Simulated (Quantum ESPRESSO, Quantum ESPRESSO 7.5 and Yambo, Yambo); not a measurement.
# Beyond one shot: SnSeS (1T monolayer (Janus))

Wanted: G0W0 and self-consistent gaps of SnSeS (1T monolayer (Janus)).

Calculated with Quantum ESPRESSO 7.5 and Yambo 5.3.0; PBE and many-body steps on it, plane waves.

**1. The structure**

The cell holds 3 atoms: 1 Sn, 1 S and 1 Se. Cell: a = 3.789 Å, b = 3.789 Å, c = 15.000 Å, α = 90.0°, β = 90.0°, γ = 120.0°. Vacuum lies along c.

The structure was relaxed with PBE. The runs that relaxed it are not among those shown.

**2. Empty states on the mesh, 6×6×1 mesh, 113 bands**

This step: Quantum ESPRESSO 7.5; DFT, PBE, plane waves, norm-conserving pseudopotentials.

The sums over transitions need many empty states on a uniform mesh; this step solves for them.

File pw.in:

```
&control
  calculation = 'nscf'
  prefix = 'x'
  outdir = 'o'
  pseudo_dir = 'pseudo'
/
&system
  ibrav = 0
  nat = 3
  ntyp = 3
  ecutwfc = 104.0
  nbnd = 113
  force_symmorphic = .true.
/
&electrons
  conv_thr = 1e-9
  electron_maxstep = 80
  diago_full_acc = .true.
  diago_thr_init = 5e-6
/
ATOMIC_SPECIES
  Sn 118.71 Sn.upf
  S 32.06 S.upf
  Se 78.971 Se.upf
CELL_PARAMETERS angstrom
  3.7894614541 -0.0000000000 0.0000000000
  -1.8947307270 3.2817698859 0.0000000000
  0.0000000000 0.0000000000 15.0000000000
ATOMIC_POSITIONS crystal
  Sn 0.0000000000 0.0000000000 0.5034423707
  S 0.3333333333 0.6666666667 0.6008069445
  Se 0.6666666667 0.3333333333 0.3957506848
K_POINTS automatic
  6 6 1 0 0 0
```

Command:

```bash
OMP_NUM_THREADS=1 mpirun -n 4 pw.x -nk 4 -in pw.in > pw.out
```

What it wrote:

```text
Program PWSCF v.7.5 starts

     This program is part of the open-source Quantum ESPRESSO suite
     for quantum simulation of materials; please cite
         "P. Giannozzi et al., J. Phys.:Condens. Matter 21 395502 (2009);
         "P. Giannozzi et al., J. Phys.:Condens. Matter 29 465901 (2017);
         "P. Giannozzi et al., J. Chem. Phys. 152 154105 (2020);
     in publications or presentations arising from this work. More details at

     Atomic positions and unit cell read from directory:
     o/x.save/

     Message from routine setup:
[...]
-207.3500-146.8413-146.8413-146.8098-129.6006 -85.3785 -85.3783 -85.3730
[...]
23.9340  24.7912  24.8204  24.9983  25.3696  25.3765  25.7798  26.0355
     [... 3 further rows ...]
    32.9300  33.2945  33.4373  33.6645  33.8268  33.8311  34.2729  34.3781
    34.5202

          k = 0.0000-0.5774 0.0000 ( 22552 PWs)   bands (ev):

     [... further k-points ...]

     highest occupied, lowest unoccupied level (ev):    -0.4541    0.5076

     XML data file, pseudopotentials, collected wavefunctions

=------------------------------------------------------------------------------=
   JOB DONE.
=------------------------------------------------------------------------------=
```

Wall time 56 s (4 MPI ranks of Arm Neoverse V1, shared host); peak memory 1.3 GiB.

Numbers from this step:

| Property | Result |
| --- | --- |
| gap | 0.9617 eV |
| k of the valence top | 0, 0, 0 |
| k of the conduction bottom | 0, -0.5, 0 |
| least direct gap | 1.359 eV |
| k points computed | 7 |
| lowest point of the top converged band, above the valence top | 34.78 eV |

On this mesh the gap is 0.962 eV.

The density comes from a self-consistent run that is not shown.

**3. Conversion and set-up**

This step: Yambo 5.3.0; conversion and set-up on PBE, plane waves, norm-conserving pseudopotentials.

The states are converted to the many-body program's format and the q mesh is built.

Command:

```bash
(cd o/x.save; p2y > p2y.log; mv SAVE ../..); yambo > setup.log
```

What it wrote:

```text
 Yambo, version 5.3.0

 [02] CORE Variables Setup
 =========================

  [02.01] Unit cells
  ==================

  Cell kind             :  HCP
  Atoms in the cell     :  Sn  S  Se
  number of Sn atoms    :  1
  number of S  atoms    :  1
  number of Se atoms    :  1

  List of atomic masses
  Mass of Sn    :  118.7100
  Mass of S     :  32.06000
  Mass of Se    :  78.97100

  List of atomic coordinates    : [cc]
  Sn1       :   0.00000   0.00000  14.27052  order 1
  S1       : -0.29506E-09   4.1344       17.030      order 2
[...]
BZ  Q-points                                      :   36

 K/Q-points units:
 rlu = crystal or reduced units; cc = cartesian coordinates; iku = interal k-units

 Q [1]          [rlu]:  0.000000  0.000000  0.000000
 Q [2]          [rlu]: -0.23073E-16  0.16667       0.0000
 Q [3]          [rlu]: -0.46145E-16  0.33333       0.0000
 Q [4]          [rlu]:  0.69218E-16 -0.50000       0.0000
 Q [5]          [rlu]:  0.166667  0.166667  0.000000
 Q [6]          [rlu]:  0.166667  0.333333  0.000000
 Q [7]          [rlu]:  0.333333  0.333333  0.000000

  [03.01] X indexes
  =================

   [03.01.01] Sigma indexes
   ========================

 [06] Game Over & Game summary
```

**4. G0W0**

Now the one-shot GW correction: screening in the RPA, then the self-energy of the levels asked for.

This step: G0W0 on PBE, plane waves, norm-conserving pseudopotentials.

File gw1.in:

```
HF_and_locXC
gw0
dyson
ppa
em1d
rim_cut
rim_w
RandQpts= 3000000
RandGvec= 100 RL
CUTGeo= "slab z"
RandGvecW= 9 RL
EXXRLvcs= 104 Ry
VXCRLvcs= 416 Ry
Chimod= "HARTREE"
% BndsRnXp
 1 | 113 |
%
NGsBlkXp= 8 Ry
% LongDrXp
 1 | 1 | 0 |
%
% GbndRnge
 1 | 113 |
%
DysSolver= "n"
ExtendOut
PPAPntXp= 27.21138 eV
% QPkrange
 1 | 7 | 19 | 31 |
%
```

Command:

```bash
OMP_NUM_THREADS=1 mpirun -n 4 yambo -F gw1.in -J gw1 -C gw1 > gw1.log
```

What it wrote:

```text
 Yambo, version 5.3.0

 [02] CORE Variables Setup
 =========================

  [... cell, symmetries and grids as in the set-up ...]

  [02.05] Energies & Occupations
  ==============================

  [X] === General ===
  [X] Electronic Temperature                        :  0.000000  0.000000 [eV K]
  [X] Bosonic    Temperature                        :  0.000000  0.000000 [eV K]
  [X] Finite Temperature mode                       : no
  [X] El. density                                   :  0.27876E+24 [cm-3]
  [X] Fermi Level                                   : -0.454077 [eV]

  [X] === Gaps and Widths ===
  [X] Conduction Band Min                           :  0.961698 [eV]
  [X] Valence Band Max                              :  0.000000 [eV]
  [X] Filled Bands                                  :  26
  [X] Empty Bands                                   :   27  113
  [X] Direct Gap                                    :  1.358854 [eV]
  [X] Direct Gap localized at k                     :   4
  [X] Indirect Gap                                  :  0.961698 [eV]
  [X] Indirect Gap between kpts                     :   1   4
  [X] Last valence band width                       :  0.774653 [eV]
  [X] 1st conduction band width                     :  1.298098 [eV]

 [03] Transferred momenta grid and indexing
 ==========================================

 IBZ Q-points                                      :   7
 BZ  Q-points                                      :   36

 K/Q-points units:
 rlu = crystal or reduced units; cc = cartesian coordinates; iku = interal k-units

 Q [1]          [rlu]:  0.000000  0.000000  0.000000
 Q [2]          [rlu]: -0.23073E-16  0.16667       0.0000
 Q [3]          [rlu]: -0.46145E-16  0.33333       0.0000
 Q [4]          [rlu]:  0.69218E-16 -0.50000       0.0000
 Q [5]          [rlu]:  0.166667  0.166667  0.000000
 Q [6]          [rlu]:  0.166667  0.333333  0.000000
 Q [7]          [rlu]:  0.333333  0.333333  0.000000

 [04] Coloumb potential Random Integration (RIM)
 ===============================================

 Performing RIM of v_slab

  [04.01] RIM initialization
  ==========================

  * Diagonal components only detected *

  8 x (sBL volume)        :  0.043788 [a.u.]
  sBZ random points       :  3000000
  Points outside the sBZ  :  24001124
  RL volume               :  0.197045 [a.u.]
  Integrated volume       :  0.197036 [a.u.]

  [04.02] RIM integrals
  =====================

  Gamma point sphere radius             :  0.039649 [a.u.]
  Points outside the sphere             :  2398760
  [Int_sBZ(q=0) 1/q^2]*(Vol_sBZ)^(-1/3) =:  7.501586
                                 should be <:  7.795600

  Summary of Coulomb integrals for non-metallic bands |Q|[au] RIM/Bare

  Q [1] 0.100000E-4 0.962285 * Q [2] 0.168858 1.002944
  Q [5] 0.292471 1.025942 * Q [3] 0.337716 1.024230
  Q [6] 0.446756 1.017703 * Q [4] 0.506574 1.014875
  Q [7] 0.584941 1.011225
  Non-periodic chartesian directions : none
  Optical renormalization            :  28.34589 [au]
  Polarizability dimension           : length

 [05] Coloumb potential CutOffslab
 =================================

 Cut directionsZ
 Slab Cutoff:Z
 Symmetry test passed : yes

 [06] Dipoles
 ============

  [06.01] Setup: observables and procedures
  =========================================

  [WARNING] [x,Vnl] slows the Dipoles computation. To neglect it rename the ns.kb_pp file

 [07] Dynamic Dielectric Matrix (PPA)
 ====================================

 [WR./gw1//ndb.pp]---------------------------------------------------------------
  Brillouin Zone Q/K grids (IBZ/BZ)                :    7   36    7   36
  RL vectors                                       :  26593 [WF]
  Coulomb cutoff potential                         : slab z
  Electronic Temperature                           :  0.000000 [K]
  Bosonic    Temperature                           :  0.000000 [K]
  PPA    diel. fun.  energies                      : Perdew, Burke & Ernzerhof(X)+Perdew, Burke & Ernzerhof(C)
[...]
<20|nlXC|20> = -22.00258 -0.51537E-17 <20|lXC|20> = -14.44382  0.37763E-15
 <21|nlXC|21> = -17.45595 -0.13502E-16 <21|lXC|21> = -13.37277 -0.18882E-15
 <22|nlXC|22> = -15.60501 -0.84067E-17 <22|lXC|22> = -12.48867 -0.37763E-15
 <23|nlXC|23> = -15.92246  0.72498E-17 <23|lXC|23> = -13.31804 -0.18882E-15
 <24|nlXC|24> = -15.92246  0.68490E-18 <24|lXC|24> = -13.31804  0.18882E-15
[...]
Corrections @ K [2] :  [eV]
[...]
Corrections @ K [3] :  [eV]
[...]
Corrections @ K [4] :  [eV]
[...]
Corrections @ K [5] :  [eV]
[...]
Corrections @ K [6] :  [eV]
[...]
Corrections @ K [7] :  [eV]
[...]
<29|nlXC|29> = -6.924020 -0.23371E-18 <29|lXC|29> = -11.56987  0.90616E-31
 <30|nlXC|30> = -7.048952 -0.15643E-18 <30|lXC|30> = -12.38463 -0.81914E-27
 <31|nlXC|31> = -4.220576 -0.24079E-18 <31|lXC|31> = -8.707915  0.47204E-16

  [08.01] Hartree-Fock occupations report
  =======================================

  [Hartree-Fock] === General ===
  [Hartree-Fock] Electronic Temperature             :  0.000000  0.000000 [eV K]
  [Hartree-Fock] Bosonic    Temperature             :  0.000000  0.000000 [eV K]
  [Hartree-Fock] Finite Temperature mode            : no
  [Hartree-Fock] El. density                        :  0.27876E+24 [cm-3]
  [Hartree-Fock] Fermi Level                        : -0.454077 [eV]

  [Hartree-Fock] === Gaps and Widths ===
  [Hartree-Fock] Conduction Band Min                :  4.145720 [eV]
  [Hartree-Fock] Valence Band Max                   : -2.020855 [eV]
  [Hartree-Fock] Filled Bands                       :  26
  [Hartree-Fock] Empty Bands                        :   27  113
  [Hartree-Fock] Direct Gap                         :  6.884259 [eV]
  [Hartree-Fock] Direct Gap localized at k          :   4
  [Hartree-Fock] Indirect Gap                       :  6.166574 [eV]
  [Hartree-Fock] Indirect Gap between kpts          :   1   4
  [Hartree-Fock] Last valence band width            :  1.406676 [eV]
  [Hartree-Fock] 1st conduction band width          :  1.797786 [eV]

 [09] Dyson equation: Newton solver
 ==================================

  [09.01] RIM-W interpolation
  ===========================

  [WARNING] RIM-W works only for 2D semiconductors with slab cutoff
  Found compatible q grid: 2D
  q_min[ 1 ]:  0.16667      0.37624E-11   0.0000     [rlu]
   0.166667  0.083333  0.000000 [iku]
  q_min[ 2 ]:  0.23073E-16  0.16667       0.0000     [rlu]
   0.23073E-16  0.16667       0.0000     [iku]
  G-vectors :   9
  G-vectors loaded:   63
  Number of interpolated frequencies:  2

  Evaluating coefficients q = 0
  Evaluating coefficients q = 0

  [09.02] RIM-W integrals
  =======================

  8 x (sBL volume)        :  0.043788 [a.u.]
  sBZ random points       :  3000000
  Points outside the sBZ  :  24001124
  RL volume               :  0.197045 [a.u.]
  Integrated volume       :  0.197036 [a.u.]

  [09.03] RIM integrals
  =====================

  Comparison between head Wc = W - v averages: < Wc > [au] RIM-W/RIM

   < -Wc [Q = 1] > 0.316170E-1 0.352137E-4 * < -Wc [Q = 2] > 0.005288 0.005116
   < -Wc [Q = 3] > 0.101319E-2 0.994701E-3 * < -Wc [Q = 4] > 0.350373E-3 0.346493E-3
   < -Wc [Q = 5] > 0.001466 0.001436 * < -Wc [Q = 6] > 0.497563E-3 0.492681E-3
   < -Wc [Q = 7] > 0.242075E-3 0.240863E-3

  Comparison between head Wc = W - v averages: < Wc > [au] RIM-W/RIM

   < -Wc [G = 1,G`=0] > 0.316170E-1 0.352137E-4 * < -Wc [G = 2,G`=0] >-0.001827 0.000000
   < -Wc [G = 3,G`=0] >-0.001827 0.000000 * < -Wc [G = 4,G`=0] >-0.989570E-5  0.00000
   < -Wc [G = 5,G`=0] >-0.987760E-5  0.00000 * < -Wc [G = 6,G`=0] > 0.143698E-3  0.00000
   < -Wc [G = 7,G`=0] > 0.143678E-3  0.00000 * < -Wc [G = 8,G`=0] >-0.257684E-4  0.00000
   < -Wc [G = 9,G`=0] >-0.257667E-4  0.00000

 [10] G0W0 (W PPA)
 =================

 [  GW  ] Bands range     :    1  113
 [GW/PPA] G damping       :  0.100000 [eV]

 QP @ state[ 1 ] K range:   1   7
 QP @ state[ 1 ] b range:  19  31

  Sc/G bands                                       :    1  113
  Sc/G damping                                     :  0.100000 ev
  Sc bands terminator                              : no
  Sx RL components                                 :  22635

  QP @ state[ 1 ] K range                          :   1   7
  QP @ state[ 1 ] b range                          :  19  31
  GF energies kind                                 : Perdew, Burke & Ernzerhof(X)+Perdew, Burke & Ernzerhof(C)
  GF WF`s kind                                     : Perdew, Burke & Ernzerhof(X)+Perdew, Burke & Ernzerhof(C)
  Xs energies kind                                 : Perdew, Burke & Ernzerhof(X)+Perdew, Burke & Ernzerhof(C)
  Xs WF`s kind                                     : Perdew, Burke & Ernzerhof(X)+Perdew, Burke & Ernzerhof(C)

 [14] Game Over & Game summary
```

Numbers from this step:

* G0W0 gap on the mesh: 2.166 eV
* starting gap on the mesh: 0.9617 eV
* k of the valence top: 0, 0, 0
* k of the conduction bottom: 0, -0.5, 0
* least direct G0W0 gap on the computed points: 2.680 eV
* Z at the valence top: 0.7586
* Z at the conduction bottom: 0.7711

The gap on the mesh goes from 0.96 eV to 2.17 eV, a correction of +1.20 eV.

**5. evGW0, cycle 1**

This step: evGW0 on PBE, plane waves, norm-conserving pseudopotentials.

gw2.in, as its differences from gw1.in of step 4:

```diff
@@ -30 +30,2 @@
 %
+GfnQPdb= "E < ./gw1/ndb.QP"
```

Command:

```bash
OMP_NUM_THREADS=1 mpirun -n 4 yambo -F gw2.in -J gw2,gw1_W -C gw2 > gw2.log
```

What it wrote:

```text
 Yambo, version 5.3.0

 [02] CORE Variables Setup
 =========================

  [... cell, symmetries and grids as in the set-up ...]

  [02.05] Energies & Occupations
  ==============================

  [X] === General ===
  [X] Electronic Temperature                        :  0.000000  0.000000 [eV K]
  [X] Bosonic    Temperature                        :  0.000000  0.000000 [eV K]
  [X] Finite Temperature mode                       : no
  [X] El. density                                   :  0.27876E+24 [cm-3]
  [X] Fermi Level                                   : -0.454077 [eV]

  [X] === Gaps and Widths ===
  [X] Conduction Band Min                           :  0.961698 [eV]
  [X] Valence Band Max                              :  0.000000 [eV]
  [X] Filled Bands                                  :  26
  [X] Empty Bands                                   :   27  113
  [X] Direct Gap                                    :  1.358854 [eV]
  [X] Direct Gap localized at k                     :   4
  [X] Indirect Gap                                  :  0.961698 [eV]
  [X] Indirect Gap between kpts                     :   1   4
  [X] Last valence band width                       :  0.774653 [eV]
  [X] 1st conduction band width                     :  1.298098 [eV]

 [03] Transferred momenta grid and indexing
 ==========================================

 IBZ Q-points                                      :   7
 BZ  Q-points                                      :   36

 K/Q-points units:
 rlu = crystal or reduced units; cc = cartesian coordinates; iku = interal k-units

 Q [1]          [rlu]:  0.000000  0.000000  0.000000
 Q [2]          [rlu]: -0.23073E-16  0.16667       0.0000
 Q [3]          [rlu]: -0.46145E-16  0.33333       0.0000
[...]
[G+QP] Indirect Gap                               :  2.165945 [eV]
  [G+QP] Indirect Gap between kpts                  :   1   4
  [G+QP] Last valence band width                    :  0.995599 [eV]
  [G+QP] 1st conduction band width                  :  1.479009 [eV]

  [coarse-grid] Minimum Bare Gap        [ev]:  0.961698
  [coarse-grid] Minimum Gap Correction  [ev]:  1.204247

  Eqp @ K [1]
  -195.4871 -138.4159 -138.4159 -138.3861 -122.1545  -80.4444  -80.4444  -80.4394
  -44.26899 -44.26899 -44.24149 -44.24149 -44.23169 -20.27329 -20.27329 -20.24528
  -20.22980 -20.22980 -12.96001 -11.53709  -5.60552  -1.40671  -1.06605  -1.06621
[...]
Eqp @ K [2]
[...]
Eqp @ K [3]
[...]
Eqp @ K [4]
[...]
Eqp @ K [5]
[...]
Eqp @ K [6]
[...]
Eqp @ K [7]
[...]
12.27086  12.66058  12.91899  13.03823  13.20362  15.14516  15.26381  15.69187
   15.72597  16.20028  16.49070  17.52856  18.36185  18.36485  18.68693  18.76224

 [08] Dipoles
 ============

  [08.01] Setup: observables and procedures
  =========================================

 [09] Dynamic Dielectric Matrix (PPA)
 ====================================

  Sc/G bands                                       :    1  113
  Sc/G damping                                     :  0.100000 ev
  Sc bands terminator                              : no
  Sx RL components                                 :  22635

  QP @ state[ 1 ] K range                          :   1   7
  QP @ state[ 1 ] b range                          :  19  31
  GF energies kind                                 : Perdew, Burke & Ernzerhof(X)+Perdew, Burke & Ernzerhof(C)+ E < ./gw1/ndb.QP + @E Fit
  GF WF`s kind                                     : Perdew, Burke & Ernzerhof(X)+Perdew, Burke & Ernzerhof(C)
  Xs energies kind                                 : Perdew, Burke & Ernzerhof(X)+Perdew, Burke & Ernzerhof(C)
  Xs WF`s kind                                     : Perdew, Burke & Ernzerhof(X)+Perdew, Burke & Ernzerhof(C)

 [16] Game Over & Game summary
```

Numbers from this step:

| Property | Result |
| --- | --- |
| quasiparticle gap on the mesh | 2.330 eV |
| gap of the density functional on the mesh | 0.9617 eV |
| k of the valence top | 0, 0, 0 |
| k of the conduction bottom | 0, -0.5, 0 |
| least direct quasiparticle gap on the computed points | 2.858 eV |
| Z at the valence top | 0.7632 |
| Z at the conduction bottom | 0.7961 |

Against G0W0 in Yambo (6×6×1 mesh, 113 bands, screening to 108.8 eV, Godby-Needs plasmon pole), the gap moves by +0.164 eV.

The program's own table gives 2.575 eV, which is too large where the input levels are shifted: this version takes Σc at the unshifted level E₀, yet steps from the shifted one. The value above is the Newton step from E₀, E₀ + Z(Σc + Σx − Vxc), rebuilt from the printed columns.

(Continued in part 2 of 2.)

[Paths, hosts, dates, memory and timing lines, banners, echoed tables and standing remarks are left out of the program output.]

[Logs are printed without paths, hosts, clocks, repeated set-up lines and the standing remarks that a program may print on its own settings, such as how far it seeks lower states.]

[Runs of the session that timed out or met a known fault of the program may be left out.]

[Hosts, paths, dates, database ids (printed as entryN), source tags and the programs' standing remarks are cut or masked in the printed files.]
